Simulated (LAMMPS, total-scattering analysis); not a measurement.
# Volume, density and mixing energy of a Cu₆₀Ni₄₀ melt at 1990 K, interpolated from three neighbouring melts

## Problem

Anyone who models the casting of copper-nickel alloys needs the density and energy of the melt at many compositions, and a separate simulation for each is costly. Three melts at 1990 K, Cu₁₀Ni₉₀, Cu₂₀Ni₈₀ and Cu₈₀Ni₂₀, have been computed by classical molecular dynamics with a fitted embedded-atom potential. A fourth, Cu₆₀Ni₄₀, is to be predicted from them. The pure metals are not among the data.

| quantity | symbol | value | unit | origin |
| --- | --- | --- | --- | --- |
| atom fraction of Cu in Cu₁₀Ni₉₀ | $x_1$ | 0.1 | – | from the composition of the cell |
| volume an atom of member 1 | $V_1$ | 13.03 | Å³ | computed [1] |
| mean potential energy an atom of member 1 | $U_1$ | −3.8727 | eV | computed [1] |
| atom fraction of Cu in Cu₂₀Ni₈₀ | $x_2$ | 0.2 | – | from the composition of the cell |
| volume an atom of member 2 | $V_2$ | 13.19 | Å³ | computed [1] |
| mean potential energy an atom of member 2 | $U_2$ | −3.7746 | eV | computed [1] |
| atom fraction of Cu in Cu₈₀Ni₂₀ | $x_3$ | 0.8 | – | from the composition of the cell |
| volume an atom of member 3 | $V_3$ | 13.85 | Å³ | computed [1] |
| mean potential energy an atom of member 3 | $U_3$ | −3.2532 | eV | computed [1] |
| atom fraction of Cu in the fourth member | $x$ | 0.6 | – | from the composition of the cell |
| mean atomic mass of the fourth member | $\bar M$ | 61.6 | u | tabulated atomic masses |

[1] Computed: LAMMPS, classical molecular dynamics, EAM Cu-Ni potential (Onat and co-workers, 2014).

Each melt is a single sample of some hundreds of atoms followed for a short time, so its mean energy carries a few meV per atom of noise.

(a) Write the volume and energy per atom as functions of the copper fraction $x$, for ideal mixing and for a regular solution, in a form that doesn't need the pure metals.

(b) Predict the volume per atom of Cu₆₀Ni₄₀ with and without curvature, and the density.

(c) Find the interaction parameter $\Omega$ and the energy of Cu₆₀Ni₄₀. Does the sign of $\Omega$ mean that the melt separates at 1990 K?

(d) Compare the predictions with a direct simulation of the fourth melt, and judge how well three samples fix $\Omega$.

## Mixing laws without the pure metals

In ideal mixing each kind of atom brings a fixed volume and a fixed energy, whatever its surroundings. Both quantities per atom are then linear in $x$, and two melts fix the line:

$$V_{lin}=V_1+(V_3-V_1)\,\frac{x-x_1}{x_3-x_1},$$

with the same form for $U_{lin}$.

A regular solution keeps the random arrangement of atoms but lets unlike neighbours differ in energy from the average of like ones. The number of unlike pairs in a random mixture is proportional to $x(1-x)$. If the energy per pair doesn't depend on composition,

$$U(x)=(1-x)\,U_{Ni}+x\,U_{Cu}+\Omega\,x(1-x).$$

This is a parabola with second derivative $-2\Omega$. Subtracting the straight line through members 1 and 3 removes the unknown pure-metal energies:

$$U(x)-U_{lin}(x)=c_U\,(x-x_1)(x-x_3),\qquad c_U=-\Omega.$$

Member 2 fixes the coefficient, which is the second divided difference

$$c_U=\frac{1}{x_3-x_1}\left[\frac{U_3-U_2}{x_3-x_2}-\frac{U_2-U_1}{x_2-x_1}\right].$$

The volume can be given a curvature $c_V$ in the same way. There it is only the next term of an interpolation, not a consequence of the pair-energy argument.

## Volume and density

The straight line gives

$$V_{lin}=13.03+(13.85-13.03)\times\frac{0.5}{0.7}=13.62\ \text{Å}^3.$$

The curvature is

$$c_V=\frac{1}{0.7}\left[\frac{13.85-13.19}{0.6}-\frac{13.19-13.03}{0.1}\right]=-0.714\ \text{Å}^3,$$

and the parabola gives

$$V_{par}=13.62+(-0.714)\times 0.5\times(-0.2)=13.69\ \text{Å}^3.$$

Density is mean mass over volume, so it is not itself additive and has to be formed last. With $1\ \text{u/Å}^3=1.66054\ \text{g/cm}^3$,

$$\rho=\frac{\bar M}{V_{par}}=\frac{61.6\times1.66054}{13.69}=7.472\ \text{g/cm}^3.$$

The additive volume would give a density about half a percent higher.

## Interaction and energy

The straight line through the outer members gives

$$U_{lin}=-3.8727+0.6195\times\frac{0.5}{0.7}=-3.4302\ \text{eV}.$$

The curvature is

$$c_U=\frac{1}{0.7}\left[\frac{-3.2532+3.7746}{0.6}-\frac{-3.7746+3.8727}{0.1}\right]=-0.160\ \text{eV},$$

so $\Omega=0.160$ eV per atom. The fourth melt should lie above the line by

$$\Delta U=1000\times(-0.160)\times0.5\times(-0.2)=16.0\ \text{meV/atom},$$

which puts its potential energy 16.0 meV above −3.4302 eV per atom. The mean kinetic energy of a classical atom is the same in all melts at one temperature, so $\Delta U$ is the energy needed to make the fourth melt from the outer two.

A positive $\Omega$ favours separation, but entropy opposes it. The ideal mixing entropy adds $kT[x\ln x+(1-x)\ln(1-x)]$ to the free energy per atom. Its second derivative, $kT/[x(1-x)]$, is never less than $4kT$, roughly 0.7 eV at 1990 K. The interaction contributes $-2\Omega$, roughly −0.3 eV. The total stays positive at every composition, so the model melt remains mixed; the tendency to separate could win only at much lower temperature.

| step | symbol | value | unit |
| --- | --- | --- | --- |
| volume by the straight line through the outer members | $V_{lin}$ | 13.62 | Å³ |
| curvature of the volume | $c_V$ | −0.714 | Å³ |
| volume by the parabola | $V_{par}$ | 13.69 | Å³ |
| density from it | $\rho$ | 7.472 | g/cm³ |
| energy by the straight line | $U_{lin}$ | −3.4302 | eV |
| curvature of the energy, equal to −Ω for an atom-fraction scale | $c_U$ | −0.160 | eV |
| energy of the fourth member over the straight line, predicted | $\Delta U$ | 16.0 | meV/atom |

## What the fourth melt shows

| quantity | estimate | reference | unit | estimate less reference |
| --- | --- | --- | --- | --- |
| volume, straight line | 13.62 | 13.63 (a) | Å³ | −0.010 (−0.1 %) |
| volume, parabola | 13.69 | 13.63 (a) | Å³ | +0.060 (+0.4 %) |
| density | 7.472 | 7.503 (a) | g/cm³ | −0.031 (−0.4 %) |
| energy over the straight line | 16.0 | 11.5 (a) | meV/atom | +4.50 |

(a) Full calculation, as in [1].

The reference is a simulation with the same potential. It therefore tests the interpolation, not the potential's account of real copper-nickel.

For the volume, the straight line agrees to one unit in the last digit, and the parabola does no better. Members 1 and 2 lie close together in composition, so the curvature rests on a small difference between them: lowering $V_2$ by about 0.04 Å³, or 0.3 %, would remove it altogether. That is within the scatter of single samples. Additive volumes are sufficient here, and the data show no reliable curvature. The density miss is the parabola's volume miss seen again with the opposite sign.

For the energy, the parabola at $x=0.6$ weights the three known energies by about −1.1, 1.7 and 0.5. With independent errors, and the fourth sample's own noise included, the difference between prediction and simulation should scatter by a little over twice the noise of one sample. For a noise of 2 to 3 meV that is some 5 to 7 meV, so the miss of 4.50 meV counts as agreement.

The interaction parameter is less certain than its three printed digits suggest. An error of 1 meV in $U_2$ alone shifts $\Omega$ by about 17 meV, and noise of 2 to 3 meV in each sample makes $\Omega$ uncertain by some 0.04 to 0.07 eV. The simulated fourth melt gives a steadier value, because it lies farther from its neighbours: its height of 11.5 meV above the line, divided by $(x-x_1)(x_3-x)=0.1$, gives $\Omega$ of about 0.12 eV, with roughly half the uncertainty. The two values are compatible. For this potential the interaction is thus probably positive and of the order of 0.1 eV per atom; whether it varies with composition, as it would if the regular-solution law failed, can't be decided from samples this noisy.

Wall times in the study that this comes from, which may hold more runs than are used here (LAMMPS, 600 atoms), all on 1 thread of Arm Neoverse V2, shared host:

| run | formula | wall time |
| --- | --- | --- |
| dynamics of 13293 steps in all | CuNi9 | 15 s |
| dynamics of 13287 steps in all | CuNi4 | 14 s |
| dynamics of 13287 steps in all | Cu3Ni2 | 14 s |
| dynamics of 13266 steps in all | Cu4Ni | 14 s |
